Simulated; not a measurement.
# GaN/AlN: band offsets and transmission through a thin layer, part 2 of 2

Wanted: offsets, T(E) and decay with thickness for GaN/AlN. The lead is GaN wurtzite(0001) and the layer set into it AlN wurtzite(0001), on a common net of side 3.22 Å (+0.0 % and +2.9 % against typed lattice constants near PBE's). Layer spacings come from each crystal relaxed along the normal on that net, and the joins take the mean spacing. The first steps treat the bulk crystals alone.

PBE DFT, plane waves, PAW files (the session's first sound run).

So far. Step 8 (Band offsets): The valence offset is -0.66 eV. The program warns that the averaged potential varies by up to 0.74 eV inside a window, over its limit of 0.03 eV, so these middles are not quite bulk-like. The climbs have opposite signs, a built-in field, so the offset depends on where the windows lie.

**11. T(E) with relaxed joins**

This step: PBE DFT, plane waves, PAW files; ballistic transmission by layer matching, the first crystal as both leads.

T(E) again on the relaxed positions.

Input file input.yaml:

```yaml
crystal:
  lattice:
    - [3.22, 0.0, 0.0]
    - [-1.61, 2.7886018002, 0.0]
    - [0.0, 0.0, 30.829551347]
  atoms:
    - { symbol: "N", position: [0.3333333333, 0.6666666667, 0.0002801061] }
    - { symbol: Ga, position: [0.6666666667, 0.3333333333, 0.0212000087] }
    - { symbol: "N", position: [0.6666666667, 0.3333333333, 0.0853426659] }
    - { symbol: Ga, position: [0.3333333333, 0.6666666667, 0.1058900189] }
    - { symbol: "N", position: [0.3333333333, 0.6666666667, 0.170011754] }
    - { symbol: Ga, position: [0.6666666667, 0.3333333333, 0.1909367915] }
    - { symbol: "N", position: [0.6666666667, 0.3333333333, 0.255017631] }
    - { symbol: Ga, position: [0.3333333333, 0.6666666667, 0.2759426685] }
    - { symbol: "N", position: [0.3333333333, 0.6666666667, 0.340023508] }
    - { symbol: Ga, position: [0.6666666667, 0.3333333333, 0.3609485455] }
    - { symbol: "N", position: [0.6666666667, 0.3333333333, 0.4250293849] }
    - { symbol: Ga, position: [0.3333333333, 0.6666666667, 0.4459544225] }
    - { symbol: "N", position: [0.3333333333, 0.6666666667, 0.5101108684] }
    - { symbol: Ga, position: [0.6666666667, 0.3333333333, 0.5306585392] }
    - { symbol: "N", position: [0.6666666667, 0.3333333333, 0.5948314845] }
    - { symbol: Ga, position: [0.3333333333, 0.6666666667, 0.6154931824] }
    - { symbol: "N", position: [0.3333333333, 0.6666666667, 0.6798035177] }
    - { symbol: Al, position: [0.6666666667, 0.3333333333, 0.6979455139] }
    - { symbol: "N", position: [0.6666666667, 0.3333333333, 0.7597064001] }
    - { symbol: Al, position: [0.3333333333, 0.6666666667, 0.7781727248] }
    - { symbol: "N", position: [0.3333333333, 0.6666666667, 0.8398817394] }
    - { symbol: Al, position: [0.6666666667, 0.3333333333, 0.8583405405] }
    - { symbol: "N", position: [0.6666666667, 0.3333333333, 0.9200512239] }
    - { symbol: Al, position: [0.3333333333, 0.6666666667, 0.9384609062] }
kpoints:
  mp_grid: { grid: [12, 12, 1] }
scf:
  occupations: { method: fixed }
  max_iter: 120
hamiltonian:
  xc: pbe
output:
  eigenvalues: true
  transmission:
    leads: [[6, 10]]
    kpoints: [[0.0, 0.0]]
    e_range: [-1.5, 3.7]
    de: 0.07
  write_potential: true
  write_density: true
  volumetric_format: npy
```

On the command line:

```sh
$ dft run input.yaml --threads 4 --pin off --max-ram 8192MiB --backend cpu --events-out ev --progress --plain --runs-dir out
```

Run time: 21 s. Hardware: 4 threads of Arm Neoverse V2, shared host; peak memory 1.1 GiB.

The run converged, but its result is set aside: the leads' potential steps by 264 meV from one period to the next, far too much for a lead.

**12. The same cell, other settings**

This step: PBE DFT, plane waves, PAW files; ballistic transmission by layer matching, the first crystal as both leads; changed: crystal.lattice = [[2.576, 0.0, 0.0], [-1.288, 2.23088144, 0.0], [0.0, 0.0, 20.7180383]].

System of this step: GaN (16) / AlN (4). The cell holds 20 atoms: 10 N, 8 Ga and 2 Al. Its edges and angles: a = 2.576 Å, b = 2.576 Å, c = 20.718 Å, α = 90.0°, β = 90.0°, γ = 120.0°. Regions: 0: GaN, 16 atoms (8 N and 8 Ga); 1: AlN, 4 atoms (2 N and 2 Al). The structure's axis is c.

This run repeats an earlier one, its twin (the barrier run, GaN 16 / AlN 4), with one setting changed (crystal.lattice; files written aside). The setting was drawn as a possible misstep, on purpose. Where the input is shown as a difference, that is against the step before, not the twin.

Input file input.yaml:

```yaml
crystal:
  lattice:
    - [2.576, 0.0, 0.0]
    - [-1.288, 2.23088144, 0.0]
    - [0.0, 0.0, 20.7180383]
  atoms:
    - { symbol: "N", position: [0.3333333333, 0.6666666667, 0.0] }
    - { symbol: Ga, position: [0.6666666667, 0.3333333333, 0.0249100618] }
    - { symbol: "N", position: [0.6666666667, 0.3333333333, 0.1011946406] }
    - { symbol: Ga, position: [0.3333333333, 0.6666666667, 0.1261047024] }
    - { symbol: "N", position: [0.3333333333, 0.6666666667, 0.2023892812] }
    - { symbol: Ga, position: [0.6666666667, 0.3333333333, 0.2272993431] }
    - { symbol: "N", position: [0.6666666667, 0.3333333333, 0.3035839218] }
    - { symbol: Ga, position: [0.3333333333, 0.6666666667, 0.3284939837] }
    - { symbol: "N", position: [0.3333333333, 0.6666666667, 0.4047785624] }
    - { symbol: Ga, position: [0.6666666667, 0.3333333333, 0.4296886243] }
    - { symbol: "N", position: [0.6666666667, 0.3333333333, 0.505973203] }
    - { symbol: Ga, position: [0.3333333333, 0.6666666667, 0.5308832649] }
    - { symbol: "N", position: [0.3333333333, 0.6666666667, 0.6071678436] }
    - { symbol: Ga, position: [0.6666666667, 0.3333333333, 0.6320779055] }
    - { symbol: "N", position: [0.6666666667, 0.3333333333, 0.7083624842] }
    - { symbol: Ga, position: [0.3333333333, 0.6666666667, 0.7332725461] }
    - { symbol: "N", position: [0.3333333333, 0.6666666667, 0.808500804] }
    - { symbol: Al, position: [0.6666666667, 0.3333333333, 0.8295503045] }
    - { symbol: "N", position: [0.6666666667, 0.3333333333, 0.9037222415] }
    - { symbol: Al, position: [0.3333333333, 0.6666666667, 0.9247717421] }
kpoints:
  mp_grid: { grid: [12, 12, 1] }
scf:
  occupations: { method: fixed }
  max_iter: 120
hamiltonian:
  xc: pbe
output:
  eigenvalues: true
  transmission:
    leads: [[6, 10]]
    kpoints: [[0.0, 0.0]]
    e_range: [-1.5, 3.7]
    de: 0.07
  write_potential: true
  write_density: true
  volumetric_format: npy
```

Elapsed: 10 s, on 4 threads; peak memory 0.6 GiB.

Residual by cycle:

cycle, log10 residual and a bar from the least value:
```
        1        0.1 ##############################
        2       -0.6 ###########################
        3       -1.7 #######################
        4       -2.5 ####################
        5       -3.7 ###############
        6       -5.1 ##########
        7       -5.6 ########
        8       -6.6 ####
        9       -7.6
```

The run finished. A setting was moved off its sound value on purpose, so it serves as a test and not as the result.

The fault put into the input: a lattice far too small (crystal.lattice).

**13. What came out**

```yaml
valence_band_offset_barrier_less_lead: -0.659 eV
conduction_band_offset_barrier_less_lead: 1.10 eV
```

**Reading.** On joins as laid the valence offset is -0.66 eV and the conduction offset +1.10 eV. The second crystal's gap straddles the lead's (type I), so it is a barrier for electrons and for holes. The averaged potential climbs by up to 0.74 eV across a window, a built-in field, so the offset depends on where it is read. The offsets join the lowest edges, whatever their valley, so carriers of one wavevector can meet a higher barrier. A semilocal functional narrows gaps, and that error enters the offsets. The transmission is the mean over the listed wavevectors alone, without spin-orbit coupling.

[Logs are printed without paths, hosts, clocks, repeated set-up lines and the standing remarks that a program may print on its own settings, such as how far it seeks lower states.]

[Hosts, paths, dates, database ids (printed as entryN), source tags and the programs' standing remarks are cut or masked in the printed files.]
